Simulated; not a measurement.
# 1T-CaBr2 bilayer (AA) in a perpendicular field, part 2 of 2

Aim: how the 1T-CaBr2 bilayer (AA) screens a field along its normal, and what the field does to its bands. A positive field points along +c.

Plane-wave DFT, PBE-D3(BJ), built-in PAW.

So far. Step 2 (Relaxation): The lattice constant a goes from 4.270 to 4.212 Å.

### Step 3. Atoms held, field 0, start network

A sawtooth potential applies the field, turning back in the middle of the vacuum. With the dipole correction the typed value is the field outside the slab. The induced dipole is small, so the SCF threshold is tight.

The cell differs from the one that the last finished run ended in (c 49.448 → 27.426 Å).

The input, input.yaml:

```yaml
crystal:
  lattice:
    - [4.2123147019, 0.0, 0.0]
    - [-2.1061573509, 3.6479715406, 0.0]
    - [0.0, 0.0, 27.425635067]
  atoms:
    - { symbol: Br, position: [0.6666666667, 0.3333333333, 0.3281601311] }
    - { symbol: Ca, position: [0.0, 0.0, 0.3857492497] }
    - { symbol: Br, position: [0.3333333333, 0.6666666667, 0.443079289] }
    - { symbol: Br, position: [0.6666666667, 0.3333333333, 0.556920711] }
    - { symbol: Ca, position: [0.0, 0.0, 0.6142507503] }
    - { symbol: Br, position: [0.3333333333, 0.6666666667, 0.6718398689] }
kpoints:
  mp_grid: { grid: [12, 12, 1] }
  band_path:
    path: [[0, 0, 0], [0.5, 0, 0], [0.33333333, 0.33333333, 0], [0, 0, 0]]
    npoints: 16
hamiltonian:
  xc: pbe
  dispersion: d3bj
scf:
  occupations: { method: fermi_dirac, width: 0.02585 }
  convergence: { dr2_threshold: 1.0e-10 }
efield:
  axis: 3
  dipole_correction: true
  ramp_position: 0.97
  ramp_width: 0.06
  amplitude: 0
output:
  dos: { projected: true, e_range: [-6, 5] }
  write_potential: true
  write_density: true
  volumetric_format: npy
  elf: true
```

Run with:

```bash
$ dft run input.yaml --threads 4 --pin off --max-ram 8192MiB --backend cpu --events-out ev --progress --plain --runs-dir out
```

Numbers of over 12 decimals in the logs are rounded to 6 here.

Log:

```text
[...]
Crystal: 6 atoms, lattice volume = 421.433 Å³
Basis set: ecut = 420 eV, 8173 PW (Γ)
Bands: 30, of which v1, the nominal top of the filled ones, is band 24 counted from 1 (23 counted from 0)
Symmetry: 6 space group operations
k-points: 19 of 144 (time reversal used)
[...]
SCF iter   1: F=—  HF=-14780.044802 eV  |F-HF|=—  |Δ(HF+E_count)|=         —  Δρ=3.81e-4  dr2=1.73e-3  ethr=1.77e-3  p=0.000 e·Å  D=5.13e-14 V/Å  ΔV_dip=-0.00 eV  dr2_dipole=3.25e-10  V_vac-E_F(+/−)=5.05/5.05 eV  ⟨swp⟩=18.0  Hψ=4679  notcnv=0
efield: sawtooth ramp at fractional position 0.9700 (set: `efield.ramp_position`, or a place that a band, a saddle search or an elastic batch's reference lends), width 0.0600; the density the first Hamiltonian is built on has a dipole p = 0.000 e·Å; the dipole correction subtracts the counter field D = 5.13e-14 V/Å, which shifts the + side's vacuum level by -0.00 eV against the − side's; the planar-averaged density in the ramp window peaks in size at 5.4e-6 e/Å³
[...]
SCF iter   2: F=—  HF=-14780.046820 eV  |F-HF|=—  |Δ(HF+E_count)|=   2.02e-3  Δρ=2.74e-4  dr2=6.71e-4  ethr=3.60e-6  p=0.000 e·Å  D=4.47e-6 V/Å  ΔV_dip=-0.00 eV  dr2_dipole=3.03e-10  V_vac-E_F(+/−)=5.04/5.04 eV  ⟨swp⟩=3.0  Hψ=1349  notcnv=0  defer=29
[...]
SCF iter   9: F=-14780.046685 eV  HF=-14780.046685 eV  |F-HF|=3.64e-12  |Δ(HF+E_count)|=  1.02e-10  Δρ=4.43e-8  dr2=9.61e-12  ethr=1.00e-12  p=-0.000 e·Å  D=-1.11e-7 V/Å  ΔV_dip=0.00 eV  dr2_dipole=2.21e-13  V_vac-E_F(+/−)=5.05/5.05 eV  ⟨swp⟩=12.0  Hψ=1771  notcnv=0
SCF 1 converged in 9 iterations: F = -14780.046685 eV  dr2 = 9.61e-12
[...]
NSCF: frozen V_eff on 49 k-points
efield: sawtooth ramp at fractional position 0.9700 (kept from the solve that this one continues, or follows in the run), width 0.0600; the density the first Hamiltonian is built on has a dipole p = -0.000 e·Å; the dipole correction subtracts the counter field D = -1.11e-7 V/Å, which shifts the + side's vacuum level by +0.00 eV against the − side's; the planar-averaged density in the ramp window peaks in size at 9.9e-8 e/Å³
[...]
SCF converged after 9 iterations
Free energy (F): -14780.046685 eV
[...]
Internal energy: -14780.046685 eV  (E = F + TS)
E sigma→0 (E₀):  -14780.046685 eV
Fermi energy:    -0.668244 eV
Dipole field:    D = 0.000000 V/Å  (p = 0.000001 e·Å, saw-weighted, corrected)
Work function:   Φ+ = 5.0527 eV   Φ− = 5.0527 eV
Levels:          The Fermi level and band energies are counted from a zero that moves with the ramp; work functions are not
[...]
--- Band table (eV; the first three rows and the last of 19) ---
  k-point 0: bands = [... 20 lower, -3.2504, -3.1858, -3.1858, -3.0829, 2.0226, 2.3761, 2.5189, 2.5189, ... 2 higher]
  k-point 1: bands = [... 20 lower, -3.3209, -3.2918, -3.2201, -3.0502, 2.2191, 2.4155, 2.4949, 2.5715, ... 2 higher]
  k-point 2: bands = [... 20 lower, -3.3988, -3.3498, -3.3131, -3.0714, 2.2091, 2.2927, 2.7984, 2.8260, ... 2 higher]
  k-point 18: bands = [... 20 lower, -3.8524, -3.8524, -3.6245, -3.6245, 2.7566, 2.9227, 2.9843, 2.9843, ... 2 higher]
```

Run time: 28 s. Hardware: 4 threads of Intel Xeon at 2.50GHz (Skylake/Cascade Lake), shared host; peak memory 0.85 GiB.

The column dr2 measures how far the density is from self-consistency, as an energy; F and HF (Harris–Foulkes) agree once it is small.

This step gave:

```yaml
dipole_along_the_normal: 7.57e-7 e·Å
gap_along_the_path: 4.730 eV
smallest_direct_gap_along_the_path: 5.106 eV
ionisation_energy_upper_face: 7.431 eV
electron_affinity_upper_face: 2.702 eV
gap_the_smaller_of_path_and_mesh: 4.730 eV
```

Running mean over a fixed 2.7 Å (it still follows the layers) of the planar mean; the ramp of the sawtooth is left out. Electron's electrostatic potential energy less the Fermi level against z:

```csv
z (Å),electron's electrostatic potential energy less the Fermi level (eV)
3.5,5.05
4.0,5.05
4.5,5.05
5.0,5.05
5.5,5.05
6.0,5.03
6.5,4.94
7.0,4.48
7.5,2.84
8.0,0.615
8.5,-1.06
9.0,-2.79
9.5,-4.78
10.0,-5.43
10.5,-5.07
11.0,-5.32
11.5,-5.23
12.0,-3.50
12.5,-1.62
13.0,-0.254
13.5,0.961
14.0,0.860
14.5,-0.462
15.0,-1.85
15.5,-3.80
16.0,-5.38
16.5,-5.25
17.0,-5.09
17.5,-5.44
18.0,-4.53
18.5,-2.50
19.0,-0.849
19.5,0.937
20.0,3.16
20.5,4.60
21.0,4.96
21.5,5.03
22.0,5.05
22.5,5.05
23.0,5.05
23.5,5.05
24.0,5.05
```

The density of states has structure finer than the step of the table below, so its rows give means over 0.25 eV, whole bins alone (the curve runs from -6 to 2.9 eV). Peaks (eV: height): -4.260: 16.8, -4.130: 33.0, -3.900: 15.2, -3.330: 23.2, -3.190: 35.0, -3.110: 22.1, -2.970: 19.5.

Table of density of states by energy, zero at the Fermi level of the run, which the smearing sets inside the gap; means over each step:

```csv
energy (eV),density of states (states/eV a cell)
-4.75,0
-4.50,4.95
-4.25,12.6
-4.00,7.59
-3.75,5.59
-3.50,9.84
-3.25,21.6
-3.00,15.4
-2.75,12.1
-2.50,4.12
-2.25,0.280
-2.00,0
-1.75,0
-1.50,0
-1.25,0
-1.00,0
-0.75,0
-0.50,0
-0.25,0
0.00,0
0.25,0
0.50,0
0.75,0
1.00,0
1.25,0
1.50,0
1.75,0
2.00,0
2.25,0.0541
2.50,3.02
2.75,4.94
```

Projected DOS per atom over height of the atomic layer and energy from the Fermi level. Layers: Br Ca Br Br Ca Br from below.

Ten even steps from '0' (0.00 states/eV) to '9' (4.29 states/eV), each cell a mean:
```
000000
000000
000000
000000
000000
000000
000000
000000
000000
000000
000000
000000
000000
303303
908809
908809
403304
406604
101101
000000
000000
000000
```
Columns: height of the atomic layer (Å) from 9 to 18.4 (not evenly spaced); rows upwards: energy from the Fermi level (eV) from -5.96 to 2.86.

Electronic bands along the path, in eV, zero at the Fermi level of the run, which the smearing sets inside the gap:

```csv
point,band 21,band 22,band 23,band 24,band 25,band 26,band 27,band 28
Γ,-2.58,-2.52,-2.52,-2.41,2.69,3.04,3.19,3.19
halfway,-2.87,-2.77,-2.69,-2.50,2.69,2.79,3.70,3.74
M,-3.13,-3.05,-3.01,-2.86,2.35,2.47,4.13,4.16
halfway,-3.13,-3.13,-2.96,-2.91,2.78,2.85,3.92,3.96
K,-3.18,-3.18,-2.96,-2.96,3.42,3.59,3.65,3.65
halfway,-2.99,-2.91,-2.67,-2.58,3.03,3.05,3.22,3.30
Γ,-2.58,-2.52,-2.52,-2.41,2.69,3.04,3.19,3.19
```

Electrostatic potential energy in the ca plane at fractional y = 0.000, with atoms of Ca within 0.2 Å of it. With pseudopotentials it is smooth inside the atoms' cores, unlike the true potential.

Ten even steps from '0' (-45 eV) to '9' (4 eV), each cell a mean:
```
99999999999999999999874000378999999999851001
99999999999999999999986323689999999999874225
99999999999999999999988777889999999999987778
99999999999999999999999888999999999999998888
99999999999999999999999999999999999999999999
99999999999999999999999999999999999999999999
99999999999999999999999999999999999999999999
99999999999999999999998888899999999999988888
99999999999999999999987655789999999999886556
99999999999999999999985101478999999999862003
99999999999999999999873000278999999999850000
```
Columns run along c (16.0 Å, from fractional 0.07 to 0.65 of the cell; values clipped at the 3rd and 97th percentile), rows up along a (4.2 Å). Atoms in or near the plane, at fractional coordinates: Ca at (0.39, 0.00), Ca at (0.61, 0.00).

Valence density in the ca plane at fractional y = 0.000, with atoms of Ca within 0.2 Å of it. It is the smooth field of the valence electrons, not physical close to the nuclei.

Ten steps, logarithmic in the rise over the least value, from '0' (0.0 e/Å³) to '9' (6.5 e/Å³), each cell a mean:
```
00000000000000000000026899731000000000158997
00000000000000000000114676421100000001135775
00000000000000000011112333221110000111122332
00000000000000000112222111222221000122221111
00000000000000000123332111233321101223321112
00000000000000000123332111233321101233322112
00000000000000000122322111223221001123321111
00000000000000000012222222222211000112222222
00000000000000000001113455311100000011124554
00000000000000000000125788621000000000147887
00000000000000000000026999731000000000158998
```
Columns run along c (16.0 Å, from fractional 0.07 to 0.65 of the cell), rows up along a (4.2 Å). Atoms in or near the plane, at fractional coordinates: Ca at (0.39, 0.00), Ca at (0.61, 0.00).

ELF in the ca plane at fractional y = 0.000, with atoms of Ca within 0.2 Å of it. It is the smooth field of the valence electrons, not physical close to the nuclei.

Values, 6 rows by 16 columns, each cell a mean:
```
0.00 0.00 0.00 0.00 0.00 0.00 0.03 0.07 0.73 0.66 0.05 0.02 0.01 0.05 0.51 0.80
0.00 0.00 0.00 0.00 0.00 0.05 0.32 0.42 0.18 0.18 0.44 0.19 0.11 0.46 0.20 0.20
0.00 0.00 0.00 0.00 0.01 0.16 0.60 0.75 0.29 0.36 0.75 0.37 0.23 0.74 0.49 0.18
0.00 0.00 0.00 0.00 0.01 0.13 0.56 0.72 0.23 0.30 0.72 0.34 0.21 0.71 0.42 0.14
0.00 0.00 0.00 0.00 0.00 0.03 0.21 0.27 0.31 0.27 0.29 0.12 0.07 0.31 0.22 0.37
0.00 0.00 0.00 0.00 0.00 0.00 0.01 0.07 0.78 0.73 0.04 0.01 0.01 0.02 0.59 0.82
```
Columns run along c (16.0 Å, from fractional 0.07 to 0.65 of the cell), rows up along a (4.2 Å). Atoms in or near the plane, at fractional coordinates: Ca at (0.39, 0.00), Ca at (0.61, 0.00).

The gap is 4.73 eV, with the valence edge 7.43 eV and the conduction edge 2.70 eV under the upper vacuum level.

### Step 4. Atoms held, field 0.1 V/Å

input.yaml: that of step 3 with these lines changed.

```diff
@@ -26,7 +26,6 @@
   dipole_correction: true
-  ramp_position: 0.97
-  ramp_width: 0.06
-  amplitude: 0
+  ramp_position: 0.9599
+  ramp_width: 0.0802
+  amplitude: 0.1
 output:
-  dos: { projected: true, e_range: [-6, 5] }
   write_potential: true
@@ -34,2 +33 @@
   volumetric_format: npy
-  elf: true
```

Log:

```text
[...]
Crystal: 6 atoms, lattice volume = 421.433 Å³
Basis set: ecut = 420 eV, 8173 PW (Γ)
Bands: 30, of which v1, the nominal top of the filled ones, is band 24 counted from 1 (23 counted from 0)
Symmetry: 6 space group operations
k-points: 19 of 144 (time reversal used)
[...]
k-point 0: bands = [... 20 lower, -3.3277, -3.1053, -3.1053, -3.0653, 1.9878, 2.3989, 2.4297, 2.4297, ... 2 higher]
  k-point 1: bands = [... 20 lower, -3.3663, -3.2519, -3.1420, -3.0294, 2.1757, 2.3735, 2.5048, 2.5096, ... 2 higher]
  k-point 2: bands = [... 20 lower, -3.4672, -3.3630, -3.2395, -3.0429, 2.1382, 2.3617, 2.7065, 2.7723, ... 2 higher]
  k-point 18: bands = [... 20 lower, -3.8528, -3.8397, -3.6057, -3.5676, 2.7060, 2.8799, 2.8838, 2.9723, ... 2 higher]
[key lines of the parts left out:]
SCF converged after 11 iterations
Free energy (F): -14780.050275 eV
Fermi energy:    -0.686370 eV
Dipole field:    D = 0.030823 V/Å  (p = 0.071786 e·Å, saw-weighted, corrected)
```

Run time: 30 s. Hardware: 4 threads; peak memory 0.77 GiB.

The dipole is 0.0718 e·Å, and the gap 4.646 eV.

### Step 5. Single point, field -0.1 V/Å

input.yaml: that of step 4 with these lines changed.

```diff
@@ -28,3 +28,3 @@
   ramp_width: 0.0802
-  amplitude: 0.1
+  amplitude: -0.1
 output:
```

Log:

```text
[...]
Crystal: 6 atoms, lattice volume = 421.433 Å³
Basis set: ecut = 420 eV, 8173 PW (Γ)
Bands: 30, of which v1, the nominal top of the filled ones, is band 24 counted from 1 (23 counted from 0)
Symmetry: 6 space group operations
k-points: 19 of 144 (time reversal used)
[...]
k-point 0: bands = [... 20 lower, -3.3277, -3.1053, -3.1053, -3.0653, 1.9878, 2.3989, 2.4297, 2.4297, ... 2 higher]
  k-point 1: bands = [... 20 lower, -3.3663, -3.2519, -3.1420, -3.0294, 2.1757, 2.3735, 2.5048, 2.5096, ... 2 higher]
  k-point 2: bands = [... 20 lower, -3.4672, -3.3630, -3.2395, -3.0429, 2.1382, 2.3617, 2.7065, 2.7723, ... 2 higher]
  k-point 18: bands = [... 20 lower, -3.8528, -3.8397, -3.6057, -3.5676, 2.7060, 2.8799, 2.8838, 2.9723, ... 2 higher]
[key lines of the parts left out:]
SCF converged after 11 iterations
Free energy (F): -14780.050275 eV
Fermi energy:    -0.686370 eV
Dipole field:    D = -0.030823 V/Å  (p = -0.071786 e·Å, saw-weighted, corrected)
```

Run time: 29 s. Hardware: 4 threads; peak memory 0.76 GiB; 1.8 min of CPU time.

The dipole is -0.0718 e·Å, and the gap 4.646 eV.

### Step 6. Atoms held, field 0.2 V/Å

input.yaml: that of step 5 with these lines changed.

```diff
@@ -28,3 +28,3 @@
   ramp_width: 0.0802
-  amplitude: -0.1
+  amplitude: 0.2
 output:
```

Log:

```text
[...]
Crystal: 6 atoms, lattice volume = 421.433 Å³
Basis set: ecut = 420 eV, 8173 PW (Γ)
Bands: 30, of which v1, the nominal top of the filled ones, is band 24 counted from 1 (23 counted from 0)
Symmetry: 6 space group operations
k-points: 19 of 144 (time reversal used)
[...]
k-point 0: bands = [... 20 lower, -3.4263, -3.0172, -2.9969, -2.9969, 1.9010, 2.3251, 2.3251, 2.4447, ... 2 higher]
  k-point 1: bands = [... 20 lower, -3.4631, -3.1492, -3.0338, -2.9739, 2.0787, 2.2790, 2.4001, 2.5556, ... 2 higher]
  k-point 2: bands = [... 20 lower, -3.5565, -3.3677, -3.1314, -2.9746, 2.0358, 2.4567, 2.6016, 2.6516, ... 2 higher]
  k-point 18: bands = [... 20 lower, -3.8711, -3.7614, -3.5513, -3.4597, 2.6136, 2.7744, 2.7791, 3.0616, ... 2 higher]
[key lines of the parts left out:]
SCF converged after 11 iterations
Free energy (F): -14780.061043 eV
Fermi energy:    -0.702853 eV
Dipole field:    D = 0.061653 V/Å  (p = 0.143590 e·Å, saw-weighted, corrected)
```

It took 28 s on 4 threads; peak memory 0.77 GiB; 1.8 min of CPU time.

The dipole is 0.144 e·Å, and the gap 4.489 eV.

### Step 7. Atoms held, field 0.3 V/Å

input.yaml: that of step 6 with these lines changed.

```diff
@@ -26,5 +26,5 @@
   dipole_correction: true
-  ramp_position: 0.9599
-  ramp_width: 0.0802
-  amplitude: 0.2
+  ramp_position: 0.9573
+  ramp_width: 0.0855
+  amplitude: 0.3
 output:
```

Log:

```text
[...]
Crystal: 6 atoms, lattice volume = 421.433 Å³
Basis set: ecut = 420 eV, 8173 PW (Γ)
Bands: 30, of which v1, the nominal top of the filled ones, is band 24 counted from 1 (23 counted from 0)
Symmetry: 6 space group operations
k-points: 19 of 144 (time reversal used)
[...]
k-point 0: bands = [... 20 lower, -3.5182, -2.9482, -2.8847, -2.8847, 1.7817, 2.2192, 2.2192, 2.4540, ... 2 higher]
  k-point 1: bands = [... 20 lower, -3.5482, -3.0418, -2.9213, -2.8965, 1.9527, 2.1702, 2.2942, 2.5064, ... 2 higher]
  k-point 2: bands = [... 20 lower, -3.5772, -3.3130, -3.0177, -2.8882, 1.9286, 2.4626, 2.4957, 2.5626, ... 2 higher]
  k-point 18: bands = [... 20 lower, -3.9097, -3.6565, -3.4842, -3.3362, 2.5119, 2.6678, 2.6735, 3.1574, ... 2 higher]
[key lines of the parts left out:]
SCF converged after 11 iterations
Free energy (F): -14780.078994 eV
Fermi energy:    -0.711032 eV
Dipole field:    D = 0.092499 V/Å  (p = 0.215428 e·Å, saw-weighted, corrected)
```

It took 29 s on 4 threads; peak memory 0.77 GiB; 1.8 min of CPU time.

The dipole is 0.215 e·Å, and the gap 4.302 eV.

### Step 8. Response, atoms held

This step: plane-wave DFT, PBE-D3(BJ), built-in PAW; response to a field along the normal, atoms held.

The dipoles give the slope, and the difference of two potentials shows where the field is screened.

Numbers from this step:

| Quantity | Value |
| --- | --- |
| equivalent conductor thickness p/(ε₀AE) | 8.453 Å |
| distance between the outer atoms | 9.426 Å |

Table of dipole of the cell by applied field:

```csv
applied field (V/Å),dipole of the cell (e·Å)
-0.100,-0.0718
0.000,7.6e-7
0.100,0.0718
0.200,0.144
0.300,0.215
```

Local field over the applied field, running mean. From the potentials at -0.1 and 0.1 V/Å; running mean over 2.8 Å. The local field over applied field by z:

z (Å), local field over applied field and a bar from the least value:
```
      4.5      0.999 ##############################
      5.0      0.997 ##############################
      5.5      0.991 ##############################
      6.0      0.974 #############################
      6.5      0.926 ###########################
      7.0      0.831 #######################
      7.5      0.697 ##################
      8.0      0.552 ############
      8.5      0.417 #######
      9.0      0.318 ###
      9.5      0.265 #
     10.0      0.249 
     10.5      0.246 
     11.0      0.250 
     11.5      0.262 #
     12.0      0.297 ##
     12.5      0.360 #####
     13.0      0.422 #######
     13.5      0.453 ########
     14.0      0.451 ########
     14.5      0.414 #######
     15.0      0.349 ####
     15.5      0.290 ##
     16.0      0.259 #
     16.5      0.249 
     17.0      0.246 
     17.5      0.250 
     18.0      0.270 #
     18.5      0.331 ###
     19.0      0.435 ########
     19.5      0.573 #############
     20.0      0.718 ###################
     20.5      0.848 ########################
     21.0      0.936 ###########################
     21.5      0.977 #############################
     22.0      0.993 ##############################
     22.5      0.998 ##############################
     23.0      0.999 ##############################
```

Electrons, planar mean, per unit field. Table of induced electron density by z:

z (Å), induced electron density (e/Å³ per V/Å) and a bar from the least value:
```
      4.5    0.00000 ###############
      5.0    0.00001 ###############
      5.5    0.00003 ###############
      6.0    0.00009 ###############
      6.5    0.00029 ################
      7.0    0.00083 ##################
      7.5    0.00206 ########################
      8.0    0.00340 ##############################
      8.5    0.00206 ########################
      9.0    0.00053 #################
      9.5   -0.00047 #############
     10.0   -0.00134 #########
     10.5   -0.00020 ##############
     11.0    0.00103 ###################
     11.5    0.00091 ###################
     12.0   -0.00027 ##############
     12.5   -0.00148 ########
     13.0   -0.00291 ##
     13.5   -0.00121 #########
     14.0    0.00161 ######################
     14.5    0.00281 ###########################
     15.0    0.00122 ####################
     15.5    0.00015 ###############
     16.0   -0.00112 ##########
     16.5   -0.00085 ###########
     17.0    0.00039 ################
     17.5    0.00136 #####################
     18.0    0.00024 ################
     18.5   -0.00068 ############
     19.0   -0.00240 ####
     19.5   -0.00327 
     20.0   -0.00183 #######
     20.5   -0.00072 ###########
     21.0   -0.00024 ##############
     21.5   -0.00008 ##############
     22.0   -0.00002 ###############
     22.5   -0.00001 ###############
     23.0    0.00000 ###############
```

The smaller of the gaps on the path and on the k-mesh, counted as 0 under 0.03 eV; in a wide-gap layer a fall can come from a state in the tilted vacuum. Table of gap by applied field:

```csv
applied field (V/Å),gap (eV)
-0.100,4.65
0.000,4.73
0.100,4.65
0.200,4.49
0.300,4.30
```

By hand: between -0.1 and 0.1 V/Å the dipole changes by 0.1436 e·Å, a slope of 0.7179 e·Å²/V. A perfect conductor of thickness t has p = ε₀AEt, so t = 180.95 × 0.7179 / 15.366 = 8.45 Å (e/ε₀ = 180.95 V·Å, A in Å²).

The induced dipole is that of a conductor 8.45 Å thick.

### Step 9. Results

* gap without field: 4.73 eV
* ionisation energy, upper face: 7.43 eV
* electron affinity, upper face: 2.70 eV
* equivalent conductor thickness, atoms held: 8.45 Å

In words: The induced dipole equals that of a perfect conductor 8.45 Å thick, while the outer atoms lie 9.43 Å apart; an out-of-plane ε follows only once a thickness t is chosen, by 1 − 1/ε = 8.45 Å / t. The gap goes from 4.73 eV to 4.30 eV at 0.3 V/Å. In a field the lowest empty level of a wide-gap layer can be a state in the vacuum, whose place depends on the cell. With the field reversed the gap is 4.65 eV at -0.1 V/Å. Semilocal functionals give gaps that are too small, and excitons are not included. Spin-orbit coupling is left out.

[Logs are printed without paths, hosts, clocks, repeated set-up lines and the standing remarks that a program may print on its own settings, such as how far it seeks lower states.]

[Hosts, paths, dates, database ids (printed as entryN), source tags and the programs' standing remarks are cut or masked in the printed files.]

[Maps of the electrostatic potential energy from the program leave out the sawtooth potential of an applied field or a dipole correction, so their vacuum need not be flat; planar profiles and work functions include it.]
